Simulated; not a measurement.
# Calculated records

```cif
data_zncdbr2cl2
_symmetry_space_group_name_H-M 'P 1'
_symmetry_Int_Tables_number 1
_cell_length_a 3.7918
_cell_length_b 3.7918
_cell_length_c 27.0403
_cell_angle_alpha 90.000
_cell_angle_beta 90.000
_cell_angle_gamma 120.000
_cell_volume 336.69
loop_
_atom_site_label
_atom_site_type_symbol
_atom_site_fract_x
_atom_site_fract_y
_atom_site_fract_z
_atom_site_occupancy
Cl1 Cl 0.66667 0.33333 0.33284 1
Cd2 Cd 0.00000 0.00000 0.38776 1
Cl3 Cl 0.33333 0.66667 0.44239 1
Br4 Br 0.66667 0.33333 0.55825 1
Zn5 Zn 0.33333 0.66667 0.61260 1
Br6 Br 0.00000 0.00000 0.66716 1
_calc_subject 'Stack of 1T-CdCl2 under 1T-ZnBr2, upper layer turned by 180° in a perpendicular field'
_calc_method 'plane-wave DFT, PBE-D3(BJ), built-in PAW (and 1 further level or step)'
_calc_program 'unnamed code'
_calc_settings_of_one_run 'cutoff 420 eV, 18×18×1 k-mesh, smearing width 0.02585 eV, 2 layers, stack of 1T-CdCl2 under 1T-ZnBr2, upper layer turned by 180°, PAW set soft 2'
_calc_cost '4 runs, 5.2 min in all on 4 threads of Arm Neoverse N1, shared host (the runs of this entry)'
_calc_notes 'The program’s warnings: xc potential rough in thin density. Semilocal functionals give gaps that are too small, and excitons are not included. Spin-orbit coupling is left out, which matters for the bands of elements this heavy.'
_calc_gap_without_field '3.09 eV'
_calc_ionisation_energy_upper_face '7.09 eV'
_calc_electron_affinity_upper_face '4.00 eV'
_calc_equivalent_conductor_thickness_atoms_held '8.59 Å'
```

[Logs are printed without paths, hosts, clocks, repeated set-up lines and the standing remarks that a program may print on its own settings, such as how far it seeks lower states.]

[Hosts, paths, dates, database ids (printed as entryN), source tags and the programs' standing remarks are cut or masked in the printed files.]

[Maps of the electrostatic potential energy from the program leave out the sawtooth potential of an applied field or a dipole correction, so their vacuum need not be flat; planar profiles and work functions include it.]
